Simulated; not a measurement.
**Mg(0001) + 1 ML Br (hollow) / vacuum / Mg(0001): current against voltage**

How does Mg(0001) + 1 ML Br (hollow) / vacuum / Mg(0001) conduct as the bias rises, and where does the voltage fall?

Main program and level: unnamed code; plane-wave DFT, PBE, PAW files; relaxation of a short slab with its outermost layers held, in the first sound run; inputs show where later runs differ.

### 1. The starting structure

The cell holds 9 atoms: 8 Mg and 1 Br. Cell: a = 3.209 Å, b = 3.209 Å, c = 37.656 Å, α = 90.0°, β = 90.0°, γ = 120.0°. It derives from Mg. Vacuum lies along c.

### 2. Relaxing the junction's middle

The distances at the junction aren't known in advance. A short slab of four layers a side finds them cheaply; its lowest layers are held, and so are the top ones, which fixes the distance between the electrodes.

input.yaml reads:

```yaml
crystal:
  lattice:
    - [3.20927, 0.0, 0.0]
    - [-1.604635, 2.7793093476, 0.0]
    - [0.0, 0.0, 37.6558068573]
  atoms:
    - { symbol: Mg, position: [0.3333333333, 0.6666666667, 0.1593379747] }
    - { symbol: Mg, position: [0.0, 0.0, 0.2285215938] }
    - { symbol: Mg, position: [0.3333333333, 0.6666666667, 0.297705213] }
    - { symbol: Mg, position: [0.0, 0.0, 0.3668888321] }
    - { symbol: Br, position: [0.3333333333, 0.6666666667, 0.420660535] }
    - { symbol: Mg, position: [0.0, 0.0, 0.5534421805] }
    - { symbol: Mg, position: [0.3333333333, 0.6666666667, 0.6226257997] }
    - { symbol: Mg, position: [0.0, 0.0, 0.6918094188] }
    - { symbol: Mg, position: [0.3333333333, 0.6666666667, 0.760993038] }
kpoints:
  mp_grid: { grid: [9, 9, 1] }
hamiltonian:
  xc: pbe
scf:
  occupations: { method: fermi_dirac, width: 0.1 }
relax:
  f_tol: 0.03
  max_steps: 80
  constraints: [{ sites: [0, 1, 8, 7] }]
output:
  write_potential: true
  write_density: true
  volumetric_format: npy
```

Launch:

```sh
$ dft run input.yaml --threads 8 --pin off --max-ram 14336MiB --backend cpu --events-out ev --progress --plain --runs-dir out
```

Numbers of over 12 decimals in the logs are rounded to 6 here.

The program printed:

```text
Engine: dft, x86_64-unknown-linux-gnu
Pseudopotentials: kind: paw
Pseudopotential: Mg, paw, valence charge 10, recommended cutoff 420 eV (normal), Mg.paw
Pseudopotential: Br, paw, valence charge 7, recommended cutoff 420 eV (normal), Br.paw
Functional definition: PBE
  parameter kappa = 0.804
  parameter beta = 0.066725
  exchange = pbe_x(kappa = kappa, mu = beta*pi^2/3)
  correlation = pbe_c(beta = beta)
Crystal: 9 atoms, lattice volume = 335.873 Å³
Basis set: ecut = 420 eV, 6653 PW (Γ), exchange–correlation on 48×48×512 points (8 copies of the dense FFT grid, shifted against one another)
Bands: 53, of which v1, the nominal top of the filled ones, is band 44 counted from 1 (43 counted from 0)
Symmetry: 6 space group operations
Space group: P3m1 (ITA 156), of the structure as read, at distance tolerance 7.0e-5 Å
k-points: 12 of 81 (time reversal used)
Non-local potential: Mg, projectors of the file, l = 0: 3, l = 1: 2, l = 2: 1
Non-local potential: Br, projectors of the file, l = 0: 2, l = 1: 2, l = 2: 2
PAW form: soft (Blöchl's): semilocal exchange-correlation on the pseudo side does not see the compensation charge
PAW one-centre angular grid: Mg, 110 points (default); XC on 64 Gauss nodes
PAW one-centre angular grid: Br, 110 points (default); XC on 64 Gauss nodes
Initial density: superposition of atomic densities (neutral atoms: chi_scale 0, normalization atom), corrected by the library's trained network
Initial wavefunctions: pseudopotential atomic-orbital guess
Functional: x = pbe(κ = 0.804, μ = 0.219515), c = pbe(β = 0.066725)
SCF iter   1: F=—  HF=-18174.429650 eV  |F-HF|=—  |Δ(HF+E_count)|=         —  Δρ=9.64e-3  dr2=7.53e1  ethr=1.77e-3  ⟨swp⟩=13.2  Hψ=3270  notcnv=0  defer=4
preconditioner: auto → LDOS  [metal: Δε(μ)=0.106 eV  Ē_g=5.227 eV  σ=0.100 eV  W_gap=0.26  n_scr=26 (ndim 8)  ℏωp=9.3 eV  f_vac=0.332  D(μ)=3.44/eV (n_scr^D=16)  β→1.0]
SCF iter   2: F=—  HF=-18173.702934 eV  |F-HF|=—  |Δ(HF+E_count)|=   7.27e-1  Δρ=5.20e-3  dr2=4.84e0  ethr=1.77e-3  ⟨swp⟩=2.9  Hψ=872  notcnv=0  defer=7
SCF iter   3: F=—  HF=-18173.625031 eV  |F-HF|=—  |Δ(HF+E_count)|=   7.79e-2  Δρ=8.13e-4  dr2=3.36e-2  ethr=1.77e-3  ⟨swp⟩=1.4  Hψ=707  notcnv=0  defer=6
SCF iter   4: F=—  HF=-18173.623235 eV  |F-HF|=—  |Δ(HF+E_count)|=   1.80e-3  Δρ=4.33e-4  dr2=4.00e-3  ethr=3.86e-5  ⟨swp⟩=2.2  Hψ=832  notcnv=0  defer=6
SCF iter   5: F=—  HF=-18173.622786 eV  |F-HF|=—  |Δ(HF+E_count)|=   4.48e-4  Δρ=1.46e-4  dr2=6.24e-4  ethr=4.60e-6  ⟨swp⟩=2.0  Hψ=766  notcnv=0  defer=6
SCF iter   6: F=—  HF=-18173.622743 eV  |F-HF|=—  |Δ(HF+E_count)|=   4.33e-5  Δρ=4.16e-5  dr2=1.06e-4  ethr=7.18e-7  ⟨swp⟩=2.0  Hψ=715  notcnv=0  defer=6
SCF iter   7: F=-18173.622739 eV  HF=-18173.622741 eV  |F-HF|=2.69e-6  |Δ(HF+E_count)|=   1.73e-6  Δρ=1.10e-5  dr2=3.42e-6  ethr=2.59e-8  ⟨swp⟩=10.8  Hψ=4616  notcnv=0
SCF 1 converged in 7 iterations: F = -18173.622739 eV  dr2 = 3.42e-6
  Residual-converged pass: ⟨swp⟩=1.0  Hψ=684  notcnv=0  max |occ|·‖R‖ = 7.0e-9 eV (tolerance 1.0e-8 eV)  dr2=3.42e-6  dr2_onsite=8.06e-9  max |Δocc| = 2.0e-11
  greatest PAW one-centre occupation: 1.000 electrons in one spin orbital (limit 2), on the Mg atom at site 2 (counted from 0), in its partial waves of l = 0
relax step   1: F+E_penalty+E_count = -18173.62273876 eV  Δ(F+E_penalty+E_count) = +0.000e0 eV  max|allowed force component| = 9.736e-1 eV/Å  Δτ_max = 0.0000 Å  (7 SCF iters, dr2 threshold 2.25e-5 eV, accepted)
Initial density: handed on by an earlier stage of this run
Initial wavefunctions: those handed on with the density
iter 1 solved again at ethr=3.38e-4 eV; its pass at ethr=3.10e-3 eV (dr2=2.94e-1 eV) is discarded
SCF iter   1: F=—  HF=-18173.811224 eV  |F-HF|=—  |Δ(HF+E_count)|=         —  Δρ=3.74e-3  dr2=2.64e-1  ethr=3.38e-4  ⟨swp⟩=1.3  Hψ=2270  notcnv=0  defer=6
preconditioner: auto → LDOS  [metal: Δε(μ)=0.075 eV  Ē_g=5.261 eV  σ=0.100 eV  W_gap=0.18  n_scr=26 (ndim 8)  ℏωp=9.3 eV  f_vac=0.338  D(μ)=4.11/eV (n_scr^D=16)  β→1.0]
SCF iter   2: F=—  HF=-18173.845292 eV  |F-HF|=—  |Δ(HF+E_count)|=   3.41e-2  Δρ=4.55e-3  dr2=4.74e-1  ethr=3.03e-4  ⟨swp⟩=3.3  Hψ=1035  notcnv=0  defer=6
SCF iter   3: F=—  HF=-18173.770877 eV  |F-HF|=—  |Δ(HF+E_count)|=   7.44e-2  Δρ=9.91e-4  dr2=2.73e-2  ethr=3.03e-4  ⟨swp⟩=2.0  Hψ=956  notcnv=0  defer=7
SCF iter   4: F=—  HF=-18173.767393 eV  |F-HF|=—  |Δ(HF+E_count)|=   3.48e-3  Δρ=1.37e-4  dr2=3.53e-4  ethr=3.14e-5  ⟨swp⟩=2.0  Hψ=714  notcnv=0  defer=7
SCF iter   5: F=-18173.767373 eV  HF=-18173.767379 eV  |F-HF|=5.77e-6  |Δ(HF+E_count)|=   1.45e-5  Δρ=2.80e-5  dr2=9.53e-6  ethr=6.81e-8  ⟨swp⟩=11.6  Hψ=5362  notcnv=0
SCF 2 converged in 5 iterations: F = -18173.767373 eV  dr2 = 9.53e-6
  greatest PAW one-centre occupation: 1.000 electrons in one spin orbital (limit 2), on the Mg atom at site 7 (counted from 0), in its partial waves of l = 0
relax step   2: F+E_penalty+E_count = -18173.76737292 eV  Δ(F+E_penalty+E_count) = -1.446e-1 eV  max|allowed force component| = 9.687e-2 eV/Å  Δτ_max = 0.1998 Å  (5 SCF iters, dr2 threshold 5.92e-5 eV, accepted)
SCF iter   1: F=—  HF=-18173.774376 eV  |F-HF|=—  |Δ(HF+E_count)|=         —  Δρ=1.52e-3  dr2=5.29e-2  ethr=1.35e-3  ⟨swp⟩=4.3  Hψ=1507  notcnv=0  defer=7
preconditioner: auto → LDOS  [metal: Δε(μ)=0.060 eV  Ē_g=5.351 eV  σ=0.100 eV  W_gap=0.15  n_scr=26 (ndim 8)  ℏωp=9.3 eV  f_vac=0.341  D(μ)=4.02/eV (n_scr^D=16)  β→1.0]
SCF iter   2: F=—  HF=-18173.775621 eV  |F-HF|=—  |Δ(HF+E_count)|=   1.24e-3  Δρ=1.07e-3  dr2=3.08e-2  ethr=6.08e-5  ⟨swp⟩=2.5  Hψ=882  notcnv=0  defer=7
SCF iter   3: F=—  HF=-18173.771908 eV  |F-HF|=—  |Δ(HF+E_count)|=   3.71e-3  Δρ=3.59e-4  dr2=2.09e-3  ethr=3.54e-5  ⟨swp⟩=2.0  Hψ=755  notcnv=0  defer=7
SCF iter   4: F=—  HF=-18173.771572 eV  |F-HF|=—  |Δ(HF+E_count)|=   3.36e-4  Δρ=5.59e-5  dr2=4.11e-5  ethr=2.40e-6  ⟨swp⟩=2.2  Hψ=761  notcnv=0  defer=7
SCF iter   5: F=—  HF=-18173.771598 eV  |F-HF|=—  |Δ(HF+E_count)|=   2.61e-5  Δρ=1.70e-5  dr2=5.93e-6  ethr=4.72e-8  ⟨swp⟩=2.0  Hψ=768  notcnv=0  defer=7
SCF iter   6: F=—  HF=-18173.771599 eV  |F-HF|=—  |Δ(HF+E_count)|=   2.89e-7  Δρ=3.03e-6  dr2=1.11e-7  ethr=6.81e-9  ⟨swp⟩=1.2  Hψ=632  notcnv=0  defer=7
SCF iter   7: F=-18173.771599 eV  HF=-18173.771599 eV  |F-HF|=2.14e-9  |Δ(HF+E_count)|=   7.01e-9  Δρ=6.80e-7  dr2=4.26e-9  ethr=1.15e-10  ⟨swp⟩=10.1  Hψ=4152  notcnv=0
SCF 3 converged in 7 iterations: F = -18173.771599 eV  dr2 = 4.26e-9
relax step   3: F+E_penalty+E_count = -18173.77159862 eV  Δ(F+E_penalty+E_count) = -4.226e-3 eV  max|allowed force component| = 2.380e-2 eV/Å  Δτ_max = 0.0942 Å  (7 SCF iters, accepted)
NSCF: frozen V_eff on 12 k-points
the band table was solved once a step of the walk had ended and its energy, with any forces and stress, was formed, with the checks that follow a solve (3104 applications of the Hamiltonian). They found nothing against the state; the energy, forces and stress were not computed again (output.eigenvalues in the input reference)
WARN: The output density's exchange-correlation potential varies sharply where the density is thin. Do not read a vacuum level from v_tot or v_xc, or from such a field of the output density. On a cell that repeats whose density bears no net charge and no dipole along the vacuum's axis use v_es (v_loc + v_h of the components); under efield.dipole_correction with no amplitude use v_es + v_field, which holds any externa [...]
SCF converged after 7 iterations
Free energy (F): -18173.771599 eV
Harris-Foulkes:  -18173.771599 eV  (|F-HF|=2.14e-9)
Internal energy: -18173.638780 eV  (E = F + TS)
E sigma→0 (E₀):  -18173.705189 eV
Entropy (-TS):   -0.132819 eV (-14.758 meV/atom)
Fermi energy:    2.169362 eV
--- Per-component energies (eV) ---
  E_band       = -3178.793598
  E_kinetic    = 734.937831
  E_local      = -58362.874177  (includes V_loc(G=0)·N_el)
  E_nonlocal   = 837.000742
  E_hartree    = 27124.229677
  E_xc         = -491.881156
  E_vxc        = -396.863047  (∫ρ·V_xc dr)
  E_paw        = -4587.699758  (= ΣΔE_a)
  E_vpaw       = -239.452431  (= ΣTr[D̂ρ^β])
  E_aug_tail   = -0.000024  (compensation charges beyond the density's cutoff)
  E_ewald      = 16572.648085
  E_smearing   = -0.132819  (= −TS)
  E_closure    = -0.000000  (closes the sum)
  Σ components = -18173.771599   (vs F -18173.771599, Δ=0.00e0)
--- Forces (eV/Å), atoms counted from 1 ---
  atom   1  Mg     0.00000000    -0.00000000    -0.02093750
  atom   2  Mg    -0.00000000     0.00000000     0.04584610
  atom   3  Mg    -0.00000000    -0.00000000    -0.02380206
  atom   4  Mg     0.00000000    -0.00000000     0.02043079
  atom   5  Br     0.00000000     0.00000000    -0.01229260
  atom   6  Mg     0.00000000     0.00000000    -0.00507959
  atom   7  Mg     0.00000000    -0.00000000     0.00641032
  atom   8  Mg     0.00000000     0.00000000    -0.05201209
  atom   9  Mg     0.00000000    -0.00000000     0.04142989
  max |Σ_I F_I| component: 6.75e-6 eV/Å
--- Band table (eV; the first three rows and the last of 12) ---
  k-point 0: bands = [... 40 lower, -0.5586, 0.4414, 1.2122, 1.4515, 1.4515, 2.7982, 3.4507, 4.8242, ... 5 higher]
  k-point 1: bands = [... 40 lower, -0.3229, 0.4408, 0.7104, 1.2509, 1.4366, 3.0302, 3.6740, 5.0636, ... 5 higher]
  k-point 2: bands = [... 40 lower, -0.6292, 0.3795, 0.7980, 1.3157, 2.1081, 3.6554, 4.3186, 5.6990, ... 5 higher]
  k-point 11: bands = [... 40 lower, 1.8773, 1.8802, 2.5165, 2.5441, 2.5678, 2.5714, 2.5829, 3.1762, ... 5 higher]
--- Relaxed structure (3 steps of the walk, 3 accepted, 0 SCFs on fresh bases) ---
  F+E_penalty+E_count = -18173.77159862 eV   max|allowed force component| = 2.380e-2 eV/Å
  atoms:
    - { symbol: Mg, position: [0.333333, 0.666667, 0.1593379747] }
    - { symbol: Mg, position: [0.0, -3.0839528462168923e-17, 0.2285215938] }
    - { symbol: Mg, position: [0.333333, 0.666667, 0.297293] }
    - { symbol: Mg, position: [0.0, -3.0839528462168923e-17, 0.365465] }
    - { symbol: Br, position: [0.333333, 0.666667, 0.412954] }
    - { symbol: Mg, position: [0.0, -3.0839528462168923e-17, 0.552995] }
    - { symbol: Mg, position: [0.333333, 0.666667, 0.623316] }
    - { symbol: Mg, position: [0.0, -3.0839528462168923e-17, 0.691809] }
    - { symbol: Mg, position: [0.333333, 0.666667, 0.760993038] }
```

It took 4.8 s on 8 threads of AMD EPYC 9R14 (Zen 4), shared host; peak memory 1.1 GiB; 34 s of CPU time.

This run has no spin polarisation although its electron count is odd.

Step by step:

```
step  energy less that of the first step (eV)  largest force component (eV/Å)
   1                                   0.0000                          0.9736
   2                                  -0.1446                          0.0969
   3                                  -0.1489                          0.0238
```

Forces are held to the 6 operations that the run works with; a distortion that breaks them can't arise in this run.

The atoms that moved most (Å):

```
atom     dx     dy      dz  length
 Br5  0.000  0.000  -0.290   0.290
 Mg4  0.000  0.000  -0.054   0.054
 Mg7  0.000  0.000   0.026   0.026
 Mg6  0.000  0.000  -0.017   0.017
 Mg3  0.000  0.000  -0.016   0.016
```

Numbers from this step:

```yaml
free_energy: -18173.7716 eV
energy_at_zero_smearing: -18173.7052 eV
fermi_energy: 2.169 eV
```

The largest force component on a free atom ends at 0.024 eV/Å, under the tolerance of 0.03, after 3 steps.

[end of part 1 of 2]

[Logs are printed without paths, hosts, clocks, repeated set-up lines and the standing remarks that a program may print on its own settings, such as how far it seeks lower states.]

[Hosts, paths, dates, database ids (printed as entryN), source tags and the programs' standing remarks are cut or masked in the printed files.]
